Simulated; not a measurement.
# Relaxing random wurtzite alloy of AlN and GaN (72 atoms)

How does random wurtzite alloy of AlN and GaN (72 atoms) relax, and what do bonds, charges and levels look like afterwards?

Program: an electronic-structure code. Level of theory: Kohn-Sham DFT, PBE, PAW (set soft_1), plane waves. Results are calculated unless marked as measured.

## Step 1: Starting point

The cell holds 72 atoms: 32 Ga, 36 N and 4 Al. Its edges and angles: a = 9.541 Å, b = 9.541 Å, c = 10.325 Å, α = 90.0°, β = 90.0°, γ = 120.0°. It derives from AlN (wurtzite) and GaN, repeated 3×3×2. Wurtzite AlN, 3 x 3 x 2 conventional cells, 32 of 36 Al sites given to Ga at random (x = 0.889), lattice by Vegard's rule (a = 3.18 Å, c = 5.162 Å); not relaxed, displaced by a Gaussian of 0.02 Å.

Structure file:

```xyz
72
Lattice="9.5412 0.0000 0.0000 -4.7706 8.2629 0.0000 0.0000 0.0000 10.3248" Properties=species:S:1:pos:R:3 pbc="T T T"
Ga    0.0066    0.0173    0.0107
N    -0.0149    1.8597    0.6357
Ga   -0.0002    1.8357    2.5621
N     9.5031    0.0129    3.2013
Ga    0.0061    0.0131    5.1535
N    -0.0258    1.8544    5.7983
Al   -0.0129    1.8505    7.7155
N     0.0060    0.0386    8.3658
Ga    7.9304    2.7792    0.0045
N    -1.6346    4.5637    0.6337
Ga   -1.6084    4.5829    2.5659
N     7.9339    2.7644    3.2205
Ga   -1.5945    2.7906    5.1264
N    -1.5944    4.5841    5.8056
Al   -1.6147    4.5624    7.7429
N     7.9389    2.7677    8.3681
Ga    6.3335    5.4948   10.2979
N    -3.1768    7.3342    0.6144
Ga   -3.1995    7.3484    2.6198
N     6.3403    5.4916    3.2063
Ga    6.3170    5.4861    5.1886
N    -3.1761    7.3431    5.8164
Ga   -3.1540    7.3548    7.7342
N    -3.1814    5.5386    8.3463
Al    3.2121    0.0086    0.0056
N     3.2035    1.8403    0.6258
Ga    3.1787    1.8758    2.5626
N    -1.6098    8.2533    3.2315
Ga   -1.5780    8.2471    5.1833
N     3.1978    1.8127    5.7750
Ga    3.1895    1.8345    7.7338
N     3.1655    0.0002    8.3962
Ga    1.6259    2.7482   10.3187
N     1.5894    4.6127    0.6457
Ga    1.6009    4.5640    2.5719
N     1.5839    2.7830    3.2429
Ga    1.6091    2.7729    5.1844
N     1.6095    4.6448    5.7907
Ga    1.6300    4.6234    7.7627
N     1.6008    2.7738    8.3445
Ga   -0.0346    5.5065   10.3131
N    -0.0010    7.3442    0.6817
Ga   -0.0135    7.3224    2.5819
N    -0.0141    5.5074    3.2077
Al   -0.0045    5.4996    5.1651
N    -0.0305    7.3395    5.8098
Ga    0.0065    7.3673    7.7315
N     0.0200    5.5334    8.3675
Ga    6.3799    0.0281    0.0183
N     6.3744    1.8603    0.5996
Ga    6.3748    1.8379    2.5643
N     1.6146    8.2477    3.2319
Ga    6.3542    0.0311    5.1891
N     6.3201    1.8658    5.8205
Ga    6.4126    1.8226    7.7793
N     6.3617    0.0288    8.3773
Ga    4.7632    2.7519   10.3070
N     4.7608    4.5918    0.6554
Ga    4.7529    4.5735    2.5724
N     4.7838    2.7483    3.2000
Ga    4.7585    2.7486    5.1301
N     4.7745    4.6121    5.8026
Ga    4.7528    4.5849    7.7320
N     4.7610    2.7397    8.3902
Ga    3.1705    5.5072    0.0161
N     3.1833    7.4042    0.6294
Ga    3.1782    7.3249    2.5753
N     3.1992    5.5002    3.2108
Ga    3.2085    5.4615    5.1915
N     3.2059    7.3382    5.7561
Ga    3.1712    7.3511    7.7308
N     3.1618    5.5006    8.3759
```

Limits known from the start: The host structure and its lattice constant were typed by rule, without a check against the phase diagram. Sampling is at Γ alone, for a cell whose shortest periodic width is 8 Å.

## Step 2: Single point at the start

A single point comes first, to see the forces before anything moves.

File input.yaml:

```yaml
crystal:
  lattice:
    - [9.5412, 0.0, 0.0]
    - [-4.7706, 8.26292, 0.0]
    - [0.0, 0.0, 10.3248]
  atoms:
    - { symbol: Ga, position: [0.00174, 0.00209, 0.00104] }
    - { symbol: "N", position: [0.11097, 0.22507, 0.06157] }
    - { symbol: Ga, position: [0.11106, 0.22216, 0.24815] }
    - { symbol: "N", position: [0.99679, 0.00156, 0.31006] }
    [... 62 atom lines left out ...]
    - { symbol: Ga, position: [0.77634, 0.88648, 0.24943] }
    - { symbol: "N", position: [0.66813, 0.66565, 0.31098] }
    - { symbol: Ga, position: [0.66676, 0.66096, 0.50282] }
    - { symbol: "N", position: [0.78005, 0.88809, 0.5575] }
    - { symbol: Ga, position: [0.77719, 0.88965, 0.74876] }
    - { symbol: "N", position: [0.66423, 0.6657, 0.81124] }
kpoints:
  mp_grid: { grid: [1, 1, 1] }
hamiltonian:
  xc: pbe
  pseudopotentials: { kind: paw, paw: { folder: soft_1 } }
scf:
  occupations: { method: fixed }
output:
  forces: true
```

On the command line:

```console
dft run input.yaml --threads 4 --pin off --max-ram 8192MiB --backend cpu --events-out ev --progress --plain --runs-dir out
```

Numbers of over 12 decimals in the logs are rounded to 6 here.

The program printed:

```text
Engine: dft, aarch64-unknown-linux-gnu
Pseudopotentials: kind: paw
Pseudopotential: Ga, paw, valence charge 13, recommended cutoff 420 eV (normal), soft_1/Ga.paw
Pseudopotential: N, paw, valence charge 5, recommended cutoff 420 eV (normal), soft_1/N.paw
Pseudopotential: Al, paw, valence charge 3, recommended cutoff 420 eV (normal), soft_1/Al.paw
Functional definition: PBE
  parameter kappa = 0.804
  parameter beta = 0.066725
  exchange = pbe_x(kappa = kappa, mu = beta*pi^2/3)
  correlation = pbe_c(beta = beta)
Crystal: 72 atoms, lattice volume = 813.988 Å³
Basis set: ecut = 420 eV, 15863 PW (Γ), exchange–correlation on 128×128×144 points (8 copies of the dense FFT grid, shifted against one another)
Bands: 376, of which v1, the nominal top of the filled ones, is band 304 counted from 1 (303 counted from 0)
Symmetry: 1 space group operations
Space group: P1 (ITA 1), of the structure as read, at distance tolerance 9.3e-5 Å
k-points: 1
Non-local potential: Ga, projectors of the file, l = 0: 2, l = 1: 2, l = 2: 3, l = 3: 1
Non-local potential: N, projectors of the file, l = 0: 2, l = 1: 2, l = 2: 1
Non-local potential: Al, projectors of the file, l = 0: 2, l = 1: 2, l = 2: 1
PAW form: soft (Blöchl's): semilocal exchange-correlation on the pseudo side does not see the compensation charge
PAW one-centre angular grid: Ga, 590 points (default); XC on 64 Gauss nodes
PAW one-centre angular grid: N, 110 points (default); XC on 64 Gauss nodes
PAW one-centre angular grid: Al, 110 points (default); XC on 64 Gauss nodes
Initial density: superposition of atomic densities (chi_scale 0.1, normalization cell, long waves kept (reshape's long-wave potential 0.21 eV rms))
Initial wavefunctions: pseudopotential atomic-orbital guess
Functional: x = pbe(κ = 0.804, μ = 0.219515), c = pbe(β = 0.066725)
SCF iter   1: F=—  HF=-137093.419490 eV  |F-HF|=—  |Δ(HF+E_count)|=         —  Δρ=1.19e-1  dr2=1.05e2  ethr=3.10e-3  ⟨swp⟩=4.0  Hψ=964  notcnv=0  defer=68
preconditioner: auto → Resta (q_TF=auto, 2.599 Å⁻¹)  ε∞=4.7  [insulator: Δε(μ)=2.973 eV  Ē_g=16.776 eV  n_scr=236 (ndim 8)  ℏωp=32.1 eV  f_vac=0.000  ε∞_Penn≈4.7]
SCF iter   2: F=—  HF=-137065.939667 eV  |F-HF|=—  |Δ(HF+E_count)|=    2.75e1  Δρ=4.86e-2  dr2=1.11e1  ethr=3.10e-3  ⟨swp⟩=2.0  Hψ=714  notcnv=0  defer=68
SCF iter   3: F=—  HF=-137064.025697 eV  |F-HF|=—  |Δ(HF+E_count)|=    1.91e0  Δρ=1.95e-2  dr2=2.26e0  ethr=1.83e-3  ⟨swp⟩=2.0  Hψ=312  notcnv=0  defer=68
SCF iter   4: F=—  HF=-137063.790606 eV  |F-HF|=—  |Δ(HF+E_count)|=   2.35e-1  Δρ=3.09e-3  dr2=9.23e-2  ethr=3.71e-4  ⟨swp⟩=3.0  Hψ=615  notcnv=0  defer=69
SCF iter   5: F=—  HF=-137063.796441 eV  |F-HF|=—  |Δ(HF+E_count)|=   5.83e-3  Δρ=2.90e-3  dr2=3.70e-2  ethr=1.52e-5  ⟨swp⟩=3.0  Hψ=614  notcnv=0  defer=70
SCF iter   6: F=—  HF=-137063.811357 eV  |F-HF|=—  |Δ(HF+E_count)|=   1.49e-2  Δρ=1.10e-3  dr2=6.59e-3  ethr=6.08e-6  ⟨swp⟩=2.0  Hψ=578  notcnv=0  defer=70
SCF iter   7: F=—  HF=-137063.815264 eV  |F-HF|=—  |Δ(HF+E_count)|=   3.91e-3  Δρ=2.98e-4  dr2=7.17e-4  ethr=1.08e-6  ⟨swp⟩=2.0  Hψ=614  notcnv=0  defer=70
SCF iter   8: F=—  HF=-137063.815527 eV  |F-HF|=—  |Δ(HF+E_count)|=   2.63e-4  Δρ=7.41e-5  dr2=4.95e-5  ethr=1.18e-7  ⟨swp⟩=2.0  Hψ=612  notcnv=0  defer=68
SCF iter   9: F=—  HF=-137063.815863 eV  |F-HF|=—  |Δ(HF+E_count)|=   3.36e-4  Δρ=2.12e-5  dr2=3.69e-6  ethr=8.14e-9  ⟨swp⟩=2.0  Hψ=680  notcnv=0  defer=68
SCF iter  10: F=—  HF=-137063.815865 eV  |F-HF|=—  |Δ(HF+E_count)|=   1.57e-6  Δρ=1.25e-5  dr2=1.17e-6  ethr=6.07e-10  ⟨swp⟩=2.0  Hψ=612  notcnv=0  defer=68
SCF iter  11: F=-137063.815864 eV  HF=-137063.815864 eV  |F-HF|=6.93e-9  |Δ(HF+E_count)|=   9.73e-8  Δρ=3.26e-6  dr2=8.38e-8  ethr=1.64e-11  ⟨swp⟩=3.0  Hψ=1295  notcnv=0
SCF 1 converged in 11 iterations: F = -137063.815864 eV  dr2 = 8.38e-8
  greatest PAW one-centre occupation: 0.995 electrons in one spin orbital (limit 2), on the Ga atom at site 38 (counted from 0), in its partial waves of l = 2
SCF converged after 11 iterations
Free energy (F): -137063.815864 eV
Harris-Foulkes:  -137063.815864 eV  (|F-HF|=6.93e-9)
Internal energy: -137063.815864 eV  (E = F + TS)
E sigma→0 (E₀):  -137063.815864 eV
Fermi energy:    9.542518 eV
--- Per-component energies (eV) ---
  E_band       = -130.176201
  E_kinetic    = 8357.700395
  E_local      = -49805.549666  (includes V_loc(G=0)·N_el)
  E_nonlocal   = -1567.205176
  E_hartree    = 30793.179235
  E_xc         = -4310.753830
  E_vxc        = -4619.304105  (∫ρ·V_xc dr)
  E_paw        = -70396.744727  (= ΣΔE_a)
  E_vpaw       = -14082.212749  (= ΣTr[D̂ρ^β])
  E_aug_tail   = 0.025660  (compensation charges beyond the density's cutoff)
  E_ewald      = -50134.467756
  E_smearing   = -0.000000  (= −TS)
  E_closure    = -0.000000  (closes the sum)
  Σ components = -137063.815864   (vs F -137063.815864, Δ=0.00e0)
--- Forces (eV/Å), atoms counted from 1 ---
  atom   1  Ga     0.26700968    -0.02968601    -0.42053862
  atom   2  N      0.44639295     0.14977443    -0.19963240
  atom   3  Ga    -0.09330829     0.22306890     0.38508243
  atom   4  N      0.55368830    -0.00065144     0.17693672
  atom   5  Ga     0.03327582     0.01999882     0.06377720
  atom   6  N      0.37773625     0.09253346     0.63370549
  atom   7  Al     0.25067628     0.02612233     0.43922829
  atom   8  N     -0.16497892     0.48702507    -0.27278722
  atom   9  Ga     0.52196075    -0.40576141    -0.37800254
  atom  10  N      0.38206729     0.68447422    -0.19212995
  atom  11  Ga     0.03673562     0.32474097     0.30737225
  atom  12  N      0.29253358    -0.15211368    -0.46995481
  atom  13  Ga    -0.30761404    -0.53989390     0.60737354
  atom  14  N      0.68478930     0.68761317     0.53667093
[...]
atom  71  Ga     0.48094549     0.11933177    -0.08647972
  atom  72  N      0.84368319     0.60021717     0.37091743
  max |Σ_I F_I| component: 1.09e-4 eV/Å
```

Elapsed: 11 s, on 4 threads of Arm Neoverse V2, shared host; peak memory 1.2 GiB.

The run gave:

| Item | Value |
| --- | --- |
| free energy | -137063.8159 eV |
| free energy per atom | -1903.6641 eV/atom |
| SCF cycles | 11 |
| r.m.s. force component | 0.4692 eV/Å |
| longest force | 1.533 eV/Å |
| Fermi energy | 9.543 eV |

The r.m.s. force component of 0.47 eV/Å sets the starting point.

Length of the force by element:

| element | coordination | atoms | mean length of the force (eV/Å) | spread | least | most |
| --- | --- | --- | --- | --- | --- | --- |
| Al | all | 4 | 0.567 | 0.203 | 0.267 | 0.805 |
| Ga | all | 32 | 0.641 | 0.338 | 0.0747 | 1.53 |
| N | all | 36 | 0.844 | 0.318 | 0.171 | 1.49 |

## Step 3: Relaxation

The atoms are relaxed in the fixed cell, aiming at the force tolerance of the input.

input.yaml, as its differences from that of step 2:

```diff
@@ -16 +16,4 @@
   forces: true
+relax:
+  f_tol: 0.05
+  max_steps: 120
```

The program printed:

```text
[...]
Crystal: 72 atoms, lattice volume = 813.988 Å³
Basis set: ecut = 420 eV, 15863 PW (Γ), exchange–correlation on 128×128×144 points (8 copies of the dense FFT grid, shifted against one another)
Bands: 376, of which v1, the nominal top of the filled ones, is band 304 counted from 1 (303 counted from 0)
Symmetry: 1 space group operations
[...]
k-points: 1
[...]
SCF iter   1: F=—  HF=-137093.419490 eV  |F-HF|=—  |Δ(HF+E_count)|=         —  Δρ=1.19e-1  dr2=1.05e2  ethr=3.10e-3  ⟨swp⟩=4.0  Hψ=964  notcnv=0  defer=68
[...]
SCF iter   9: F=-137063.815862 eV  HF=-137063.815863 eV  |F-HF|=5.83e-7  |Δ(HF+E_count)|=   5.71e-5  Δρ=2.10e-5  dr2=3.69e-6  ethr=8.09e-9  ⟨swp⟩=3.0  Hψ=988  notcnv=0
SCF 1 converged in 9 iterations: F = -137063.815862 eV  dr2 = 3.69e-6
[...]
relax step   1: F+E_penalty+E_count = -137063.81586235 eV  Δ(F+E_penalty+E_count) = +0.000e0 eV  max|allowed force component| = 1.296e0 eV/Å  Δτ_max = 0.0000 Å  (9 SCF iters, dr2 threshold 6.25e-5 eV, accepted)
[...]
relax step   2: F+E_penalty+E_count = -137064.65844354 eV  Δ(F+E_penalty+E_count) = -8.426e-1 eV  max|allowed force component| = 7.319e-1 eV/Å  Δτ_max = 0.0511 Å  (6 SCF iters, dr2 threshold 1.00e-4 eV, accepted)
[...]
relax step   3: F+E_penalty+E_count = -137064.92755585 eV  Δ(F+E_penalty+E_count) = -2.691e-1 eV  max|allowed force component| = 3.828e-2 eV/Å  Δτ_max = 0.0364 Å  (6 SCF iters, dr2 threshold 3.35e-5 eV, accepted)
[...]
relax step   4: F+E_penalty+E_count = -137064.92755725 eV  Δ(F+E_penalty+E_count) = -1.399e-6 eV  max|allowed force component| = 3.833e-2 eV/Å  Δτ_max = 0.0000 Å  (4 SCF iters, accepted)
SCF converged after 4 iterations
Free energy (F): -137064.927557 eV
[...]
Internal energy: -137064.927557 eV  (E = F + TS)
E sigma→0 (E₀):  -137064.927557 eV
Fermi energy:    9.502806 eV
[...]
--- Forces (eV/Å), atoms counted from 1 ---
  atom   1  Ga     0.00682002     0.01306435     0.00611762
  atom   2  N     -0.01441338    -0.01546586     0.00771757
  atom   3  Ga    -0.00935860     0.00857871    -0.01042187
  atom   4  N     -0.00397406    -0.01531214     0.01489047
  atom   5  Ga     0.00670346     0.00769610     0.00239039
  atom   6  N     -0.00958573    -0.02060354    -0.00925154
  atom   7  Al    -0.00699878     0.00951162     0.02309379
  atom   8  N     -0.00022213     0.01320796    -0.01084863
  atom   9  Ga     0.00659502    -0.00451430    -0.01974119
  atom  10  N     -0.01153079     0.00177680     0.01905353
  atom  11  Ga    -0.00142765    -0.01474445    -0.01333395
  atom  12  N      0.00455209     0.00292706     0.00757460
  atom  13  Ga     0.00379815    -0.00915490     0.00925622
  atom  14  N      0.00245643     0.00982335    -0.02090391
[...]
atom  71  Ga    -0.00330292     0.01057606     0.00229378
  atom  72  N      0.01419378     0.00088064     0.00594340
  max |Σ_I F_I| component: 1.39e-4 eV/Å
--- Relaxed structure (4 steps of the walk, 4 accepted, 0 SCFs on fresh bases) ---
  F+E_penalty+E_count = -137064.92755725 eV   max|allowed force component| = 3.833e-2 eV/Å
  atoms:
    - { symbol: Ga, position: [0.000961182, 0.000891817, -0.00135856] }
    - { symbol: N, position: [0.111144, 0.223175, 0.061064] }
    - { symbol: Ga, position: [0.111175, 0.223075, 0.249902] }
    - { symbol: N, position: [1.000645, 0.000865856, 0.311582] }
[...]
- { symbol: N, position: [0.666042, 0.666894, 0.810667] }
```

Elapsed: 22 s, on 4 threads; peak memory 1.2 GiB; 83 s of CPU time.

The steps of the relaxation:

| step | energy less that of the first step (eV) | largest force component (eV/Å) |
| --- | --- | --- |
| 1 | 0.0000 | 1.2959 |
| 2 | -0.8426 | 0.7319 |
| 3 | -1.1117 | 0.0383 |
| 4 | -1.1117 | 0.0383 |

The atoms that moved most (Å):

| atom | dx | dy | dz | length |
| --- | --- | --- | --- | --- |
| N42 | -0.041 | 0.021 | -0.063 | 0.078 |
| N44 | 0.009 | 0.008 | 0.077 | 0.078 |
| N48 | -0.062 | -0.043 | -0.010 | 0.076 |
| Ga39 | -0.055 | -0.033 | -0.033 | 0.072 |
| Ga69 | -0.038 | 0.051 | -0.033 | 0.071 |
| N38 | -0.061 | -0.027 | -0.018 | 0.069 |
| N6 | 0.026 | -0.013 | 0.060 | 0.067 |
| N16 | 0.051 | 0.019 | -0.038 | 0.067 |

The relaxation changed the energy by -15.4 meV/atom, and atoms moved by 0.043 Å r.m.s., 0.078 Å at most.

## Step 4: Distances and neighbours after relaxation

Bonds before and after, by the cutoffs listed below:

| pair | bonds before | bonds after | mean before (Å) | mean after (Å) | spread before (Å) | spread after (Å) |
| --- | --- | --- | --- | --- | --- | --- |
| N-Ga | 128 | 128 | 1.944 | 1.950 | 0.026 | 0.005 |
| N-Al | 16 | 16 | 1.943 | 1.895 | 0.022 | 0.004 |

Density 5.80 g/cm³, 11.31 Å³ an atom.

Pair distribution functions g(r), in bins of 0.2 Å:

| r (Å) | total | N-N | N-Ga | N-Al | Ga-Ga | Ga-Al | Al-Al |
| --- | --- | --- | --- | --- | --- | --- | --- |
| 1.80 | 0.50 | 0.00 | 0.00 | 8.95 | 0.00 | 0.00 | 0.00 |
| 2.00 | 4.29 | 0.00 | 9.50 | 1.22 | 0.00 | 0.00 | 0.00 |
| 2.20 | 0.00 | 0.00 | 0.00 | 0.00 | 0.00 | 0.00 | 0.00 |
| 2.40 | 0.00 | 0.00 | 0.00 | 0.00 | 0.00 | 0.00 | 0.00 |
| 2.60 | 0.00 | 0.00 | 0.00 | 0.00 | 0.00 | 0.00 | 0.00 |
| 2.80 | 0.00 | 0.00 | 0.00 | 0.00 | 0.00 | 0.00 | 0.00 |
| 3.00 | 0.17 | 0.69 | 0.00 | 0.00 | 0.00 | 0.00 | 0.00 |
| 3.20 | 5.62 | 10.03 | 0.87 | 0.87 | 10.69 | 11.10 | 8.15 |
| 3.40 | 0.00 | 0.00 | 0.00 | 0.00 | 0.00 | 0.00 | 0.00 |
| 3.60 | 0.43 | 0.00 | 0.90 | 0.50 | 0.00 | 0.00 | 0.00 |
| 3.80 | 2.50 | 0.00 | 4.95 | 5.35 | 0.00 | 0.00 | 0.00 |
| 4.00 | 0.00 | 0.00 | 0.00 | 0.00 | 0.00 | 0.00 | 0.00 |
| 4.20 | 0.00 | 0.00 | 0.00 | 0.00 | 0.00 | 0.00 | 0.00 |
| 4.40 | 1.16 | 1.90 | 0.29 | 0.45 | 2.21 | 1.51 | 6.05 |
| 4.60 | 1.50 | 0.78 | 2.34 | 2.19 | 0.53 | 0.74 | 0.00 |
| 4.80 | 0.95 | 0.00 | 1.84 | 2.37 | 0.00 | 0.00 | 0.00 |
| 5.00 | 0.76 | 0.08 | 1.54 | 1.02 | 0.00 | 0.00 | 0.00 |
| 5.20 | 0.32 | 0.60 | 0.00 | 0.00 | 0.66 | 0.76 | 0.00 |
| 5.40 | 0.98 | 2.07 | 0.00 | 0.00 | 1.83 | 2.11 | 0.00 |
| 5.60 | 1.69 | 3.27 | 0.00 | 0.00 | 3.42 | 3.90 | 0.00 |
| 5.80 | 1.18 | 0.00 | 2.36 | 2.31 | 0.00 | 0.00 | 0.00 |
| 6.00 | 1.69 | 2.51 | 0.64 | 0.73 | 2.92 | 3.02 | 2.21 |
| 6.20 | 0.16 | 0.44 | 0.10 | 0.06 | 0.00 | 0.00 | 0.00 |
| 6.40 | 1.32 | 1.32 | 1.33 | 1.33 | 1.33 | 1.37 | 0.99 |
| 6.60 | 1.79 | 0.00 | 3.59 | 3.56 | 0.00 | 0.00 | 0.00 |
| 6.80 | 0.30 | 0.00 | 0.61 | 0.58 | 0.00 | 0.00 | 0.00 |
| 7.00 | 0.48 | 0.92 | 0.23 | 0.14 | 0.53 | 0.60 | 0.81 |
| 7.20 | 1.24 | 1.22 | 1.06 | 1.20 | 1.65 | 1.20 | 3.98 |

Bonds by pair of elements; cutoffs follow the first minimum of g(r), held within bounds set by covalent radii, and pairs that aren't listed don't count as bonded:

| pair A-B | cutoff (Å) | bonds | mean length (Å) | spread (Å) | shortest (Å) | B about A | A about B |
| --- | --- | --- | --- | --- | --- | --- | --- |
| N-Ga | 2.38 | 128 | 1.95 | 0.005 | 1.94 | 3.56 | 4 |
| N-Al | 2.33 | 16 | 1.90 | 0.004 | 1.89 | 0.444 | 4 |

How many atoms have how many bonded neighbours:

| element | mean | 4 |
| --- | --- | --- |
| Al | 4 | 4 |
| Ga | 4 | 32 |
| N | 4 | 36 |

Bond angles (no mean is given where the spread exceeds 20°):

| angle | count | mean (°) | spread (°) |
| --- | --- | --- | --- |
| N-Ga-N | 192 | 110 | 0.9 |
| Ga-N-Ga | 170 | 109 | 0.8 |
| Al-N-Ga | 44 | 110 | 0.9 |
| N-Al-N | 24 | 110 | 1.1 |
| Al-N-Al | 2 | 112 | 0.8 |

Rings of the network by King's shortest-path rule, up to 12 atoms, one path for each pair of neighbours; H, halogens, alkali and alkaline-earth atoms are left out, and the last column divides by all other atoms, bonded or not:

| ring size (atoms) | rings | per network atom |
| --- | --- | --- |
| 6 | 141 | 1.96 |

With the cutoffs above, all Al atoms have 4, all Ga atoms have 4 and all N atoms have 4 bonded neighbours. The N-Ga-N angle averages 110° with a spread of 0.9°. All rings counted have 6 atoms.

(Continued in part 2 of 2.)

[Logs are printed without paths, hosts, clocks, repeated set-up lines and the standing remarks that a program may print on its own settings, such as how far it seeks lower states.]

[Hosts, paths, dates, database ids (printed as entryN), source tags and the programs' standing remarks are cut or masked in the printed files.]
